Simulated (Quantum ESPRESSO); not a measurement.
# Near-edge structure at the Ge K edge of Fe3Ge (Pm-3m), part 2 of 4

Aim: the near-edge shape at the Ge K edge of Fe3Ge (Pm-3m), and what the core hole does to it.

Quantum ESPRESSO 7.5; X-ray absorption near-edge structure, plane-wave PAW LDA, one-electron final states by a Lanczos continued fraction.

So far. Step 2 (Ground state of the crystal): The mesh shows no gap, so the system is treated as a metal and the core electron is put at the Fermi level (neutral cell). Step 3 (Spectrum without a core hole, Ge atom 1): Main maxima below 30 eV (height): 2.7 eV (0.89), 10.3 eV (1.48), 18.8 eV (0.94) and 23.4 eV (0.82). A K edge sees empty p states on the absorber.

## (5) The atom with a core hole

Level of this step: all-electron atom with a core hole and its PAW potential, LDA, scalar-relativistic (Quantum ESPRESSO).

The final state has one core electron fewer, so a PAW data set is made for an atom with that hole.

Contents of Ge.lda-nx-kjpaw-1sch.ld1.in:

```
&input
   title='Ge', zed=32., rel=1, iswitch=3, dft='PZ',
   config='1s1 2s2 2p6 3s2 3p6 4s2 4p3 3d10 4d-1'
/
&inputp
   file_pseudopw='Ge.lda-nx-kjpaw-1sch.UPF', author='',
   lpaw=.true.,
   pseudotype=3,
   lloc=2,
   which_augfun='PSQ',
   rmatch_augfun_nc=.true.,
   nlcc=.true.,
   new_core_ps=.true.,
   rcore=1.8,
   tm=.true.,
   zval=5,
   lgipaw_reconstruction=.true., use_paw_as_gipaw=.true.
/
5
4S  1  0  2.00  0.00  1.50  1.70  0.0
4S  1  0  0.00  0.30  1.50  1.70  0.0
4P  2  1  3.00  0.00  1.50  2.00  0.0
4P  2  1  0.00  2.00  1.50  2.00  0.0
4D  3  2  -2.00  0.50  2.20  2.20  0.0
```

Launch:

```bash
$ ld1.x < Ge.lda-nx-kjpaw-1sch.ld1.in > Ge.lda-nx-kjpaw-1sch.ld1.out
```

What it wrote:

```text
     [... banner and references ...]
PAW data will be used for GIPAW calculation
     --------------------------- All-electron run ----------------------------

     Ge
     scalar relativistic calculation

     atomic number is 32.00
     dft =PZ   lsd =0 sic =0 latt =0  beta=0.20 tr2=1.0E-14
     Exchange-correlation= PZ
                           (   1   1   0   0   0   0   0)
     mesh =1207 r(mesh) = 100.41023 a.u. xmin = -7.00 dx = 0.01250
     1 Ry =  13.60569312 eV, c = 137.03599908

     n l     nl                  e(Ry)          e(Ha)          e(eV)
     1 0     1S 1( 1.00)      -831.9682      -415.9841    -11319.5040
     2 0     2S 1( 2.00)      -106.8851       -53.4426     -1454.2462
     2 1     2P 1( 6.00)       -95.5063       -47.7532     -1299.4300
[...]
3 2     3D 1(10.00)        -3.0471        -1.5235       -41.4577

     final scf error:  8.8E-15 reached in  26 iterations

     Etot =   -3374.224389 Ry,   -1687.112194 Ha,  -45908.661562 eV

     Ekin =    3423.835136 Ry,    1711.917568 Ha,   46583.650159 eV
     Encl =   -8342.046959 Ry,   -4171.023480 Ha, -113499.330942 eV
     Eh   =    1679.714778 Ry,     839.857389 Ha,   22853.683804 eV
     Exc  =    -135.727343 Ry,     -67.863672 Ha,   -1846.664583 eV

     normalization and overlap integrals

     s(1S/1S) =  1.000000  <r> =   0.0466  <r2> =    0.0029  r(max) =   0.0305
     s(1S/2S) = -0.005136
     s(1S/3S) = -0.001950
     s(1S/4S) = -0.000593
     s(2S/2S) =  1.000000  <r> =   0.2057  <r2> =    0.0499  r(max) =   0.1732
[...]
s(2P/2P) =  1.000000  <r> =   0.1779  <r2> =    0.0388  r(max) =   0.1366
     s(2P/3P) = -0.000952
     s(2P/4P) = -0.000218
     s(3S/3S) =  1.000000  <r> =   0.6065  <r2> =    0.4242  r(max) =   0.5269
[...]
Ekin =    3423.835136 Ry,    1711.917568 Ha,   46583.650159 eV
     Encl =   -8342.046959 Ry,   -4171.023480 Ha, -113499.330942 eV
     Eh   =    1679.714778 Ry,     839.857389 Ha,   22853.683804 eV
     Exc  =    -135.727343 Ry,     -67.863672 Ha,   -1846.664583 eV

     normalization and overlap integrals

[...]
s(2S/4S) = -0.000346
     s(2P/2P) =  1.000000  <r> =   0.1779  <r2> =    0.0388  r(max) =   0.1366
     s(2P/3P) = -0.000952
     s(2P/4P) = -0.000218
     s(3S/3S) =  1.000000  <r> =   0.6065  <r2> =    0.4242  r(max) =   0.5269
     s(3S/4S) = -0.000206
     s(3P/3P) =  1.000000  <r> =   0.6193  <r2> =    0.4510  r(max) =   0.5204
     s(3P/4P) = -0.000140
     s(4S/4S) =  1.000000  <r> =   1.9541  <r2> =    4.4068  r(max) =   1.6230
     s(4P/4P) =  1.000000  <r> =   2.5421  <r2> =    7.6763  r(max) =   1.9823
     s(3D/3D) =  1.000000  <r> =   0.6766  <r2> =    0.5794  r(max) =   0.4768

     ------------------------ End of All-electron run ------------------------

     ---------------------- Testing the pseudopotential ----------------------

     Ge
     scalar relativistic calculation

     atomic number is 32.00   valence charge is  5.00
     dft = SLA  PZ   NOGX NOGC   lsd =0 sic =0 latt =0  beta=0.20 tr2=1.0E-14
     mesh =1207 r(mesh) = 100.41023 xmin = -7.00 dx = 0.01250

     n l     nl             e AE (Ry)        e PS (Ry)    De AE-PS (Ry)
     1 0     4S   1( 2.00)       -1.05622       -1.05622        0.00000
     2 1     4P   1( 3.00)       -0.39569       -0.39569        0.00000

     eps = 1.5E-15  iter =  3

     Etot =   -3374.224389 Ry,   -1687.112194 Ha,  -45908.661562 eV
     Etotps =  -144.096756 Ry,     -72.048378 Ha,   -1960.536249 eV

     Ekin =      22.932369 Ry,      11.466185 Ha,     312.010780 eV
     Encl =     -41.168710 Ry,     -20.584355 Ha,    -560.128832 eV
     Ehrt =       9.866926 Ry,       4.933463 Ha,     134.246363 eV
     Ecxc =    -135.727342 Ry,     -67.863671 Ha,   -1846.664559 eV
     (Ecc =      -2.566632 Ry,      -1.283316 Ha,     -34.920805 eV)

     ---------------------- End of pseudopotential test ----------------------
```

It took 0.73 s on 1 MPI rank of Arm Neoverse V1, shared host; peak memory 0.12 GiB.

Removing the core electron and adding it to the valence shell costs the free atom 11123.6 eV.

## (6) Supercell with XCH, Ge atom 1

The holes are 6.3 Å apart. The excited electron is kept in the cell, where it fills the lowest empty states and screens the hole.

Contents of scf.in:

```
&control
   calculation='scf', prefix='x', pseudo_dir='../pp', outdir='tmp', tprnfor=.true.
/
&system
   ibrav=0, nat=16, ntyp=3, nbnd=94
   ecutwfc=46, ecutrho=270
   occupations='smearing', smearing='mv', degauss=0.015
   nspin=2
   starting_magnetization(3)=0.50
/
&electrons
   conv_thr=1.6e-07, electron_maxstep=120
   mixing_beta=0.3, mixing_mode='local-TF'
/
ATOMIC_SPECIES
Ge0 1.0 Ge.lda-nx-kjpaw-1sch.UPF
Ge 1.0 Ge.lda-nx-kjpaw.UPF
Fe 1.0 Fe.lda-n-kjpaw.UPF
CELL_PARAMETERS angstrom
  3.66050052 3.66050052 3.66050052
  -3.66050052 3.66050052 -3.66050052
  -3.66050052 -3.66050052 3.66050052
ATOMIC_POSITIONS crystal
Ge0  0.00000000 0.00000000 0.00000000
Ge   0.00000000 0.50000000 0.50000000
Ge   0.50000000 0.00000000 0.50000000
Ge   0.50000000 0.50000000 0.00000000
Fe   0.25000000 0.75000000 0.00000000
Fe   0.25000000 0.25000000 0.50000000
Fe   0.75000000 0.75000000 0.50000000
Fe   0.75000000 0.25000000 0.00000000
Fe   0.25000000 0.00000000 0.75000000
Fe   0.25000000 0.50000000 0.25000000
Fe   0.75000000 0.00000000 0.25000000
Fe   0.75000000 0.50000000 0.75000000
Fe   0.50000000 0.25000000 0.25000000
Fe   0.50000000 0.75000000 0.75000000
Fe   0.00000000 0.25000000 0.75000000
Fe   0.00000000 0.75000000 0.25000000
K_POINTS automatic
5 5 5 0 0 0
```

Launch:

```bash
$ OMP_NUM_THREADS=1 mpirun --oversubscribe --bind-to none -np 4 pw.x -nk 4 -in scf.in > scf.out
```

What it wrote:

```text
     [... banner and references ...]
[banner, memory and clock lines left out]
using ibrav=0 with symmetry is DISCOURAGED, use correct ibrav instead

     G-vector sticks info

     bravais-lattice index     =            0
     lattice parameter (alat)  =      11.9812  a.u.
     unit-cell volume          =    1323.9696 (a.u.)^3
     number of atoms/cell      =           16
     number of atomic types    =            3
     number of electrons       =       113.00
     number of Kohn-Sham states=           94
     kinetic-energy cutoff     =      46.0000  Ry
     charge density cutoff     =     270.0000  Ry
     scf convergence threshold =      1.6E-07
     mixing beta               =       0.3000
     number of iterations used =            8  local-TF  mixing
     Exchange-correlation= SLA  PZ   NOGX NOGC
                           (   1   1   0   0   0   0   0)

     celldm(1)=  11.981190  celldm(2)=   0.000000  celldm(3)=   0.000000
     celldm(4)=   0.000000  celldm(5)=   0.000000  celldm(6)=   0.000000

     crystal axes: (cart. coord. in units of alat)
               a(1) = (   0.577350   0.577350   0.577350 )
               a(2) = (  -0.577350   0.577350  -0.577350 )
               a(3) = (  -0.577350  -0.577350   0.577350 )

     reciprocal axes: (cart. coord. in units 2 pi/alat)
               b(1) = ( -0.000000  0.866025  0.866025 )
               b(2) = ( -0.866025  0.866025  0.000000 )
               b(3) = ( -0.866025  0.000000  0.866025 )

     PseudoPot. #1 for Ge:     Pseudo is Projector augmented-wave + core cor, Zval =  5.0

[...]
k =-0.0000 0.0000 0.0000 (  6963 PWs)   bands (ev):

    -0.4898   1.6845   3.0945   3.0945   5.9279   5.9279   5.9279   6.4794
     6.4794   6.4794   7.0963   7.9709   7.9709   7.9709   8.3180   8.3180
     8.6621   8.6621   8.6621   8.8590   8.8590   8.8590   9.3741   9.4188
[...]
12.8888  13.0023  13.0023  13.0023  14.9847  17.0404  17.0404  17.0404
    17.4422  17.8918  17.8918  19.1269  19.1269  20.3310  20.3310  20.3311
    20.6834  20.6834  20.6834  21.4356  21.4356  21.4357

     [... bands of 19 further k-points ...]

     the Fermi energy is    12.5566 ev

!    total energy              =   -2266.18677102 Ry
     total all-electron energy =    -46444.526367 Ry
     estimated scf accuracy    <       0.00000003 Ry
     smearing contrib. (-TS)   =      -0.00397694 Ry
     internal energy E=F+TS    =   -2266.18279408 Ry

     The total energy is F=E-TS. E is the sum of the following terms:
     one-electron contribution =      38.21124920 Ry
     hartree contribution      =     122.06355549 Ry
     xc contribution           =    -390.45238799 Ry
     ewald contribution        =    -542.87316546 Ry
     one-center paw contrib.   =   -1493.13204533 Ry

     total magnetization       =    24.63 Bohr mag/cell
     absolute magnetization    =    25.94 Bohr mag/cell

     convergence has been achieved in  13 iterations

     Forces acting on atoms (cartesian axes, Ry/au):

     atom    1 type  1   force =    -0.00000000    0.00000000    0.00000000
     atom    2 type  2   force =    -0.00000000    0.00000000    0.00000000
     atom    3 type  2   force =    -0.00000000    0.00000000    0.00000000
[...]
atom   15 type  3   force =     0.00000000    0.00146290   -0.00146290
     atom   16 type  3   force =     0.00000000   -0.00146290    0.00146290

     Total force =     0.007167     Total SCF correction =     0.000083

     XML data file, charge density, pseudopotentials, collected wavefunctions
```

Wall time 3 min (4 MPI ranks); peak memory 0.31 GiB.

Energy with the hole: -631909.973 eV, cores included.

## (7) Spectrum with XCH, Ge atom 1

The Lanczos recursion gives the spectrum without computing empty bands; each polarisation needs a run of its own on the full k mesh. xe0 is set between filled and empty states, and states below it are cut, here at the Fermi level, which holds the excited electron. The file of filecore holds the core orbital, taken from the hole-free data set.

Contents of xspectra.in:

```
&input_xspectra
   calculation='xanes_dipole', edge='K'
   prefix='x', outdir='tmp', xiabs=1, xe0=12.5566
   xonly_plot=.false., x_save_file='xanes.sav'
   xniter=3000, xcheck_conv=20, xerror=0.005
   xcoordcrys=.false., xepsilon(1)=1, xepsilon(2)=0, xepsilon(3)=0
/
&plot
   xnepoint=413, xemin=-10, xemax=45, terminator=.true., cut_occ_states=.true.
   xgamma=0.4
/
&pseudos
   filecore='../Ge.wfc'
/
&cut_occ
   cut_desmooth=0.1, cut_stepl=0.05, cut_stepu=0.05, cut_ierror=1e-5
/
5 5 5 0 0 0
```

Launch:

```bash
$ OMP_NUM_THREADS=1 mpirun --oversubscribe --bind-to none -np 4 xspectra.x -nk 4 -in xspectra.in > xspectra.out
```

What it wrote:

```text
     [... banner and references ...]
Reading input_file

     calculation: xanes_dipole

     xepsilon  [cartesian coordinates]:   1.000000   0.000000   0.000000

     xonly_plot: FALSE
        => complete calculation: Lanczos + spectrum plot

     filecore (core-wavefunction file): ../Ge.wfc

     main plot parameters:
        cut_occ_states: TRUE
        gamma_mode:  constant
        -> using xgamma [eV]:  0.40
        xemin [eV]: -10.00
        xemax [eV]:  45.00
        xnepoint:  413
        xe0 [eV]:  12.556600 (energy zero read in input file)

     WARNING: variable ef_r is obsolete

                      Reading SCF save directory: x.save

     tmp/x.save/

     Exchange-correlation= PZ
                           (   1   1   0   0   0   0   0)

     G-vector sticks info

                           Getting the Fermi energy

     From SCF save directory (spin polarized work):
        ehomo [eV]:   12.9176 (highest occupied level:max of up and down)
        elumo [eV]:   12.9333 (lowest occupied level:min of up and down)
        ef    [eV]:   12.9176

     -> ef (in eV) will be written in x_save_file

                           Energy zero of the spectrum

     -> ef will NOT be used as energy zero of the spectrum
       (because xe0 read in input file)

     G-vector sticks info

     bravais-lattice index     =            0
     lattice parameter (alat)  =      11.9812  a.u.
     unit-cell volume          =    1323.9696 (a.u.)^3
     number of atoms/cell      =           16
     number of atomic types    =            3
     number of electrons       =       113.00
     number of Kohn-Sham states=           94
     kinetic-energy cutoff     =      46.0000  Ry
     charge density cutoff     =     270.0000  Ry
     Exchange-correlation= PZ
                           (   1   1   0   0   0   0   0)

     celldm(1)=  11.981190  celldm(2)=   0.000000  celldm(3)=   0.000000
     celldm(4)=   0.000000  celldm(5)=   0.000000  celldm(6)=   0.000000

     crystal axes: (cart. coord. in units of alat)
               a(1) = (   0.577350   0.577350   0.577350 )
               a(2) = (  -0.577350   0.577350  -0.577350 )
               a(3) = (  -0.577350  -0.577350   0.577350 )

     reciprocal axes: (cart. coord. in units 2 pi/alat)
               b(1) = ( -0.000000  0.866025  0.866025 )
               b(2) = ( -0.866025  0.866025  0.000000 )
               b(3) = ( -0.866025  0.000000  0.866025 )

     PseudoPot. #1 for Ge:     Pseudo is Projector augmented-wave + core cor, Zval =  5.0

     PseudoPot. #2 for Ge:     Pseudo is Projector augmented-wave + core cor, Zval =  4.0

     PseudoPot. #3 for Fe:     Pseudo is Projector augmented-wave + core cor, Zval =  8.0

     atomic species   valence    mass     pseudopotential
     Ge0               5.00     1.00000     Ge( 1.00)
     Ge                4.00     1.00000     Ge( 1.00)
     Fe                8.00     1.00000     Fe( 1.00)

     Starting magnetic structure
     atomic species   magnetization
     Ge0             0.000
     Ge              0.000
     Fe              0.500

     48 Sym. Ops., with inversion, found

   Cartesian axes

     site n.     atom                  positions (alat units)
         1        Ge0    tau(   1) = (   0.0000000   0.0000000   0.0000000  )
         2        Ge     tau(   2) = (  -0.5773503   0.0000000   0.0000000  )
         3        Ge     tau(   3) = (   0.0000000   0.0000000   0.5773503  )
         4        Ge     tau(   4) = (   0.0000000   0.5773503   0.0000000  )
         5        Fe     tau(   5) = (  -0.2886751   0.5773503  -0.2886751  )
         6        Fe     tau(   6) = (  -0.2886751   0.0000000   0.2886751  )
         7        Fe     tau(   7) = (  -0.2886751   0.5773503   0.2886751  )
         8        Fe     tau(   8) = (   0.2886751   0.5773503   0.2886751  )
         9        Fe     tau(   9) = (  -0.2886751  -0.2886751   0.5773503  )
[...]
14        Fe     tau(  14) = (  -0.5773503   0.2886751   0.2886751  )
        15        Fe     tau(  15) = (  -0.5773503  -0.2886751   0.2886751  )
        16        Fe     tau(  16) = (  -0.5773503   0.2886751  -0.2886751  )

     number of k points=   125  Marzari-Vanderbilt smearing, width (Ry)=  0.0150

     Number of k-points >= 100: set verbosity='high' to print them.

     Dense  grid:    98937 G-vectors     FFT dimensions: (  64,  64,  64)

     Smooth grid:    55793 G-vectors     FFT dimensions: (  54,  54,  54)

     The potential is recalculated from file :
     tmp/x.save/charge-density

     Starting wfcs are  124 atomic wfcs
     Checking if some PAW data can be deallocated...

               Reading core wavefunction file for the absorbing atom

     ../Ge.wfc successfully read

                              Attributing the PAW radii
                     for the absorbing atom [units: Bohr radius]

        PAW proj 1: r_paw(l= 0)= 2.55  (1.5*r_cut)
        PAW proj 2: r_paw(l= 0)= 2.55  (1.5*r_cut)
        PAW proj 3: r_paw(l= 1)= 3.00  (1.5*r_cut)
        PAW proj 4: r_paw(l= 1)= 3.00  (1.5*r_cut)

        NB: The calculation will not necessary use all these r_paw values.
            - For a edge in the electric-dipole approximation,
              only the r_paw(l=1) values are used.
            - For a K edge in the electric-quadrupole approximation,
              only the r_paw(l=2) values are used.

            - For a L2 or L3 edge in the electric-quadrupole approximation,

              all projectors (s, p and d) are used.

                          Starting XANES calculation
                     in the electric dipole approximation

     Method of calculation based on the Lanczos recursion algorithm
        - STEP 1: Construction of a kpoint-dependent Lanczos basis,
          in which the Hamiltonian is tridiagonal (each 'iter'
          corresponds to the calculation of one more Lanczos vector)
        - STEP 2: Calculation of the cross-section as a continued fraction
          averaged over the k-points.

     ... Begin STEP 1 ...

        Radial transition matrix element(s) used in the calculation of the
        initial vector of the Lanczos basis (|tilde{phi}_abs> normalized)
        | For PAW proj. (l=1) #1: radial matrix element =   0.003448900
        | For PAW proj. (l=1) #2: radial matrix element =   0.005191612

NB: the    63 k-point are not all listed below because npool=  4
        |-------------------------------------------------------------
        ! k-point #     1:  (-0.0000,  0.0000,  0.0000),  0.0080,   1
        |-------------------------------------------------------------
 okvan= T
        |   Norm of the initial Lanczos vector: 0.34450729E-02
        |   Estimated error at iter     20:   1.00622538
        |   Estimated error at iter     40:   0.24792369
        |   Estimated error at iter     60:   0.53906218
        |   Estimated error at iter     80:   0.16045120
        |   Estimated error at iter    100:   0.19623469
        !   => CONVERGED at iter    120 with error=  0.00252482
        |-------------------------------------------------------------
        ! k-point #     2:  (-0.1732,  0.0000,  0.1732),  0.0080,   1
        |-------------------------------------------------------------
 okvan= T
        |   Norm of the initial Lanczos vector: 0.34450448E-02
[...]
!   => CONVERGED at iter    360 with error=  0.00378011
        |-------------------------------------------------------------
     [... 60 further k-points ...]
        ! k-point #    63:  (-0.6928,  0.6928,  0.6928),  0.0080,   1
        |-------------------------------------------------------------
 okvan= T
        |   Norm of the initial Lanczos vector: 0.34450650E-02
[...]
|   Estimated error at iter    360:   0.01038794
        |   Estimated error at iter    380:   0.00505597
        |   Estimated error at iter    400:   0.00781845
        !   => CONVERGED at iter    420 with error=  0.00347740

     Results of STEP 1 successfully written in x_save_file
     x_save_file name:
     ->  xanes.sav
     x_save_file version:  2

     ... End STEP 1 ...

     ... Begin STEP 2 ...

     The spectrum is calculated using the following parameters:
        xe0 [eV]:   12.5566
        the occupied states are elimintate from the spectrum
        xemin [eV]: -10.00
        xemax [eV]:  45.00
        xnepoint:  413
        constant broadening parameter [eV]:    0.400
        Core level energy [eV]: -0.1110E+05
         (from electron binding energy of neutral atoms in X-ray data booklet)

     Cross-section successfully written in xanes.dat

     ... End STEP 2 ...

                                END JOB XSpectra
```

Run time: 5.5 min. Hardware: 4 MPI ranks; peak memory 0.17 GiB.

The Ge K spectrum, Ge atom 1, excited-electron core hole (neutral cell) (energy from the energy zero of the input (xe0, at the border of filled and empty states); intensity scaled to a mean of 1 over the first 20 eV; folded afterwards to Lorentzian half width 0.98 eV up to 4 eV, rising linearly to 1.75 eV at 25 eV; the points at xe0, where the cut of filled states can leave a spike, are interpolated):

| E (eV) | intensity |
| --- | --- |
| -2.00 | 0.17 |
| -1.25 | 0.25 |
| -0.50 | 0.42 |
| 0.25 | 0.68 |
| 1.00 | 0.86 |
| 1.75 | 1.02 |
| 2.50 | 1.03 |
| 3.25 | 0.94 |
| 4.00 | 0.89 |
| 4.75 | 0.91 |
| 5.50 | 1.05 |
| 6.25 | 1.26 |
| 7.00 | 1.44 |
| 7.75 | 1.52 |
| 8.50 | 1.46 |
| 9.25 | 1.37 |
| 10.00 | 1.28 |
| 10.75 | 1.20 |
| 11.50 | 1.11 |
| 12.25 | 1.03 |
| 13.00 | 0.96 |
| 13.75 | 0.86 |
| 14.50 | 0.77 |
| 15.25 | 0.72 |
| 16.00 | 0.71 |
| 16.75 | 0.73 |
| 17.50 | 0.75 |
| 18.25 | 0.78 |
| 19.00 | 0.80 |
| 19.75 | 0.77 |
| 20.50 | 0.76 |
| 21.25 | 0.76 |
| 22.00 | 0.77 |
| 22.75 | 0.76 |
| 23.50 | 0.72 |
| 24.25 | 0.68 |
| 25.00 | 0.65 |
| 25.75 | 0.65 |
| 26.50 | 0.65 |
| 27.25 | 0.65 |
| 28.00 | 0.66 |
| 28.75 | 0.68 |
| 29.50 | 0.72 |
| 30.25 | 0.75 |
| 31.00 | 0.77 |
| 31.75 | 0.78 |

Main maxima below 30 eV (height): 2.1 eV (1.05), 7.8 eV (1.52) and 18.8 eV (0.80). 

(Continued in part 3 of 4.)

[Banner, clock and machine lines of the logs are left out without a mark of their own.]

[Logs are printed without paths, hosts, clocks, repeated set-up lines and the standing remarks that a program may print on its own settings, such as how far it seeks lower states.]

[Hosts, paths, dates, database ids (printed as entryN), source tags and the programs' standing remarks are cut or masked in the printed files.]

[Lists of maxima count a maximum above −3 eV only where it reaches 4 % of the highest in the window and stands out from its surroundings by 2 % of it (1.5 % where it reaches 55 %); shoulders and weaker maxima are passed over, and of the rest the first, up to two pre-edge ones and the few strongest are named.]
